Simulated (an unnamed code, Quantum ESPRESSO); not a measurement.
# Ballistic transmission: CO in line between two C chains, part 3 of 4

Wanted: the transmission near the Fermi level and the conductance of this junction: CO in line between two C chains.

Quantum ESPRESSO 7.5; plane-wave DFT, PBE, GBRV ultrasoft pseudopotentials; cross-check by the unnamed code with PAW datasets.

So far. Step 2 (Ground state): The run needed 19 iterations to bring the estimated error under 1e-07 Ry; the largest force on any atom, held or free, is 10.10 eV/Å. Step 3 (Transmission with pwcond.x): At no point does T exceed the number of channels. That doesn't clear the run: at some energies its lead has fewer channels than the second code's.

### Step 4. Transmission with pwcond.x, with nz1 = 3

Level of this step: transmission by pwcond, lead and junction from one cell; plane-wave DFT, PBE, GBRV ultrasoft pseudopotentials (Quantum ESPRESSO).

A sensitivity test on the input.

File cond.w.in:

```
&inputcond
  outdir = './out'
  prefixt = 'scf'
  tran_file = 'cond.w.dat'
  bdl = 0.6826666667
  bds = 2.3586533333
  ikind = 1
  ewind = 4.0
  epsproj = 1e-05
  nz1 = 3
  energy0 = 2.0
  denergy = -0.1
/
1
  0.00000000 0.00000000 1.00000000
41
```

Command:

```bash
$ OMP_NUM_THREADS=1 mpirun -n 2 pwcond.x -in cond.w.in > cond.w.out
```

The program printed:

```text
[banner, memory and clock lines left out]
Program PWCOND v.7.5 starts
[citation notice left out]

[...]
./out/scf.save/

[...]
negative rho (up, down):  1.214E-03 0.000E+00
     Reading collected, re-writing distributed wavefunctions

===== INPUT FILE containing all the regions =====

     GEOMETRY:

     lattice parameter (alat)  =      14.1729  a.u.
     the volume                =    6714.9766 (a.u.)^3
     the cross section         =     200.8724 (a.u.)^2
     l of the unit cell        =       2.3587 (alat)
     number of atoms/cell      =           14
     number of atomic types    =            2

     crystal axes: (cart. coord. in units of alat)
               a(1) = (  1.0000  0.0000  0.0000 )
               a(2) = (  0.0000  1.0000  0.0000 )
               a(3) = (  0.0000  0.0000  2.3587 )

   Cartesian axes

     site n.     atom                  positions (alat units)
          1        C      tau(  1)=(  0.5000  0.5000  2.3587  )
          2        C      tau(  2)=(  0.5000  0.5000  0.1707  )
          3        C      tau(  3)=(  0.5000  0.5000  0.3413  )
          4        C      tau(  4)=(  0.5000  0.5000  0.5120  )
          5        C      tau(  5)=(  0.5000  0.5000  0.6827  )
          6        C      tau(  6)=(  0.5000  0.5000  0.8533  )
          7        C      tau(  7)=(  0.5000  0.5000  1.0240  )
          8        O      tau(  8)=(  0.5000  0.5000  1.1787  )
          9        C      tau(  9)=(  0.5000  0.5000  1.3347  )
         10        C      tau( 10)=(  0.5000  0.5000  1.5053  )
         11        C      tau( 11)=(  0.5000  0.5000  1.6760  )
         12        C      tau( 12)=(  0.5000  0.5000  1.8467  )
         13        C      tau( 13)=(  0.5000  0.5000  2.0173  )
         14        C      tau( 14)=(  0.5000  0.5000  2.1880  )

     nr1s                      =           54
     nr2s                      =           54
     nr3s                      =          125
     nr1sx                     =           54
     nr2sx                     =           54
     nr3sx                     =          125
     nr1                       =           60
     nr2                       =           60
     nr3                       =          144
     nr1x                      =           60
     nr2x                      =           60
     nr3x                      =          144

 _______________________________
  Radii of nonlocal spheres:

     type       ibeta     ang. mom.          radius (alat units)
       C          1         0                    0.0930
       C          2         0                    0.0930
       C          3         1                    0.0930
       C          4         1                    0.0930
       O          1         0                    0.0884
       O          2         0                    0.0884
       O          3         1                    0.0884
       O          4         1                    0.0884
       O          5         2                    0.0884
----- General information -----

--- T calc. with identical leads (ikind=1) ---

     nrx                       =           54
     nry                       =           54
     nz1                       =            3

     energy0               =         2.0E+00
     denergy               =        -1.0E-01
     nenergy               =         41
     ecut2d                =         3.4E+01
     ewind                 =         4.0E+00
     epsproj               =         1.0E-05

     number of k_|| points=    1
                       cryst. coord.
        k(    1) = (   0.0000000   0.0000000), wk =   1.0000000
----- Information about left/right lead -----

     nocros                   =            8
     noins                    =           24
     norb                     =           40
     norbf                    =           93
     nrz                      =           36

      iorb      type   ibeta   ang. mom.   m       position (alat)
        1        1       1        0        1   taunew(   1)=(  0.5000  0.5000  0.0000)
        2        1       2        0        1   taunew(   2)=(  0.5000  0.5000  0.0000)
[...]
40        1       4        1        3   taunew(  40)=(  0.5000  0.5000  0.6827)
    k slab    z(k)  z(k+1)     crossing(iorb=1,norb)
    1   0.0000 0.0190 0.0190   1111111100000000000000000000000000000000
    2   0.0190 0.0379 0.0190   1111111100000000000000000000000000000000
[...]
36   0.6637 0.6827 0.0190   0000000000000000000000000000000011111111
----- Information about scattering region -----

     noins                    =           77
     norb                     =           93
     norbf                    =           93
     nrz                      =           89

      iorb      type   ibeta   ang. mom.   m       position (alat)
        1        1       1        0        1   taunew(   1)=(  0.5000  0.5000 -0.0000)
        2        1       2        0        1   taunew(   2)=(  0.5000  0.5000 -0.0000)
[...]
93        1       4        1        3   taunew(  93)=(  0.5000  0.5000  1.6760)
 ngper, shell number =          545          70
 ngper, n2d =          545         125
---  E-Ef =    2.0000000  k =    0.0000000   0.0000000
---  ie =          1  ik =          1
 Nchannels of the left tip =            2
 Right moving states:
   k1(2pi/a)   k2(2pi/a)   E-Ef (eV)
   0.1693955  -0.0000060   2.0000000
   0.1693955  -0.0000060   2.0000000
 Left moving states:
   k1(2pi/a)   k2(2pi/a)   E-Ef (eV)
  -0.1693955  -0.0000060   2.0000000
  -0.1693955  -0.0000060   2.0000000

 to transmit
 Band j to band i transmissions and reflections:
    j         i     |T_ij|^2    |R_ij|^2

    1 -->     1     0.75363     0.00025
    1 -->     2     0.00000     0.24612
   Total T_j, R_j =    0.75363  0.24637

    2 -->     1     0.00000     0.24612
    2 -->     2     0.75363     0.00025
   Total T_j, R_j =    0.75363  0.24637

E-Ef(ev), T(x2 spins) =    2.0000000   3.0145282
---  E-Ef =    1.9000000  k =    0.0000000   0.0000000
---  ie =          2  ik =          1
 Nchannels of the left tip =            2
 Right moving states:
   k1(2pi/a)   k2(2pi/a)   E-Ef (eV)
   0.1610122  -0.0000060   1.9000000
   0.1610122  -0.0000060   1.9000000
 Left moving states:
   k1(2pi/a)   k2(2pi/a)   E-Ef (eV)
  -0.1610122  -0.0000060   1.9000000
  -0.1610122  -0.0000060   1.9000000

 to transmit
 Band j to band i transmissions and reflections:
    j         i     |T_ij|^2    |R_ij|^2

    1 -->     1     0.75715     0.00027
    1 -->     2     0.00000     0.24258
   Total T_j, R_j =    0.75715  0.24285

    2 -->     1     0.00000     0.24258
    2 -->     2     0.75715     0.00027
   Total T_j, R_j =    0.75715  0.24285

E-Ef(ev), T(x2 spins) =    1.9000000   3.0285948
---  E-Ef =    1.8000000  k =    0.0000000   0.0000000
---  ie =          3  ik =          1
 Nchannels of the left tip =            2
 Right moving states:
   k1(2pi/a)   k2(2pi/a)   E-Ef (eV)
   0.1525796  -0.0000060   1.8000000
   0.1525796  -0.0000060   1.8000000
 Left moving states:
   k1(2pi/a)   k2(2pi/a)   E-Ef (eV)
  -0.1525796  -0.0000060   1.8000000
  -0.1525796  -0.0000060   1.8000000

 to transmit
 Band j to band i transmissions and reflections:
    j         i     |T_ij|^2    |R_ij|^2

    1 -->     1     0.76056     0.00029
    1 -->     2     0.00000     0.23915
   Total T_j, R_j =    0.76056  0.23944

    2 -->     1     0.00000     0.23915
    2 -->     2     0.76056     0.00029
   Total T_j, R_j =    0.76056  0.23944

E-Ef(ev), T(x2 spins) =    1.8000000   3.0422443
[... further energies and points left out ...]
---  E-Ef =   -1.8000000  k =    0.0000000   0.0000000
---  ie =         39  ik =          1
 Nchannels of the left tip =            2
 Right moving states:
   k1(2pi/a)   k2(2pi/a)   E-Ef (eV)
  -0.1998477  -0.0000055  -1.8000000
  -0.1998477  -0.0000055  -1.8000000
 Left moving states:
   k1(2pi/a)   k2(2pi/a)   E-Ef (eV)
   0.1998477  -0.0000055  -1.8000000
   0.1998477  -0.0000055  -1.8000000

 to transmit
 Band j to band i transmissions and reflections:
    j         i     |T_ij|^2    |R_ij|^2

    1 -->     1     0.78247     0.00002
    1 -->     2     0.00000     0.21751
   Total T_j, R_j =    0.78247  0.21753

    2 -->     1     0.00000     0.21751
    2 -->     2     0.78247     0.00002
   Total T_j, R_j =    0.78247  0.21753

E-Ef(ev), T(x2 spins) =   -1.8000000   3.1298622
---  E-Ef =   -1.9000000  k =    0.0000000   0.0000000
---  ie =         40  ik =          1
 Nchannels of the left tip =            2
 Right moving states:
   k1(2pi/a)   k2(2pi/a)   E-Ef (eV)
  -0.2116880  -0.0000055  -1.9000000
  -0.2116880  -0.0000055  -1.9000000
 Left moving states:
   k1(2pi/a)   k2(2pi/a)   E-Ef (eV)
   0.2116880  -0.0000055  -1.9000000
   0.2116880  -0.0000055  -1.9000000

 to transmit
 Band j to band i transmissions and reflections:
    j         i     |T_ij|^2    |R_ij|^2

    1 -->     1     0.77956     0.00002
    1 -->     2     0.00000     0.22042
   Total T_j, R_j =    0.77956  0.22044

    2 -->     1     0.00000     0.22042
    2 -->     2     0.77956     0.00002
   Total T_j, R_j =    0.77956  0.22044

E-Ef(ev), T(x2 spins) =   -1.9000000   3.1182321
---  E-Ef =   -2.0000000  k =    0.0000000   0.0000000
---  ie =         41  ik =          1
 Nchannels of the left tip =            2
 Right moving states:
   k1(2pi/a)   k2(2pi/a)   E-Ef (eV)
  -0.2237004  -0.0000055  -2.0000000
  -0.2237004  -0.0000055  -2.0000000
 Left moving states:
   k1(2pi/a)   k2(2pi/a)   E-Ef (eV)
   0.2237004  -0.0000055  -2.0000000
   0.2237004  -0.0000055  -2.0000000

 to transmit
 Band j to band i transmissions and reflections:
    j         i     |T_ij|^2    |R_ij|^2

    1 -->     1     0.77649     0.00001
    1 -->     2     0.00000     0.22349
   Total T_j, R_j =    0.77649  0.22351

    2 -->     1     0.00000     0.22349
    2 -->     2     0.77649     0.00001
   Total T_j, R_j =    0.77649  0.22351

E-Ef(ev), T(x2 spins) =   -2.0000000   3.1059723
   T_tot     2.00000      0.30145E+01
   T_tot     1.90000      0.30286E+01
   T_tot     1.80000      0.30422E+01
   T_tot     1.70000      0.30554E+01
   T_tot     1.60000      0.30679E+01
   T_tot     1.50000      0.30798E+01
   T_tot     1.40000      0.30908E+01
   T_tot     1.30000      0.31009E+01
   T_tot     1.20000      0.31099E+01
   T_tot     1.10000      0.31177E+01
   T_tot     1.00000      0.31241E+01
   T_tot     0.90000      0.31289E+01
   T_tot     0.80000      0.31317E+01
   T_tot     0.70000      0.31320E+01
   T_tot     0.60000      0.31287E+01
   T_tot     0.50000      0.31202E+01
   T_tot     0.40000      0.31018E+01
   T_tot     0.30000      0.30603E+01
   T_tot     0.20000      0.29278E+01
   T_tot     0.10000      0.00000E+00
   T_tot    -0.00000      0.34510E+01
   T_tot    -0.10000      0.33263E+01
   T_tot    -0.20000      0.32830E+01
   T_tot    -0.30000      0.32603E+01
   T_tot    -0.40000      0.32457E+01
   T_tot    -0.50000      0.32350E+01
   T_tot    -0.60000      0.32263E+01
   T_tot    -0.70000      0.32187E+01
   T_tot    -0.80000      0.32118E+01
   T_tot    -0.90000      0.32051E+01
   T_tot    -1.00000      0.31984E+01
   T_tot    -1.10000      0.31917E+01
   T_tot    -1.20000      0.31846E+01
   T_tot    -1.30000      0.31771E+01
   T_tot    -1.40000      0.31690E+01
   T_tot    -1.50000      0.31603E+01
   T_tot    -1.60000      0.31509E+01
   T_tot    -1.70000      0.31408E+01
   T_tot    -1.80000      0.31299E+01
   T_tot    -1.90000      0.31182E+01
   T_tot    -2.00000      0.31060E+01

[...]
```

The changed values were drawn from a wide range, not chosen for quality; the comparison shows what they did here together.

Beside the run it was changed from:

```csv
quantity,this run,unchanged run,difference
"transmission at the Fermi level, one spin",1.726,1.727,-0.0012
"lead channels at the Fermi level, one spin",2,2,0
```

Over all energies T moves by up to 0.0014, at 2 eV.

The physical values in this table move by up to 0.069 %.

(Part 3 of 4 ends here.)

[Logs are printed without paths, hosts, clocks, repeated set-up lines and the standing remarks that a program may print on its own settings, such as how far it seeks lower states.]

[Hosts, paths, dates, database ids (printed as entryN), source tags and the programs' standing remarks are cut or masked in the printed files.]

[Maps of the electrostatic potential energy from the unnamed code leave out the sawtooth potential of an applied field or a dipole correction, so their vacuum need not be flat; planar profiles and work functions include it.]
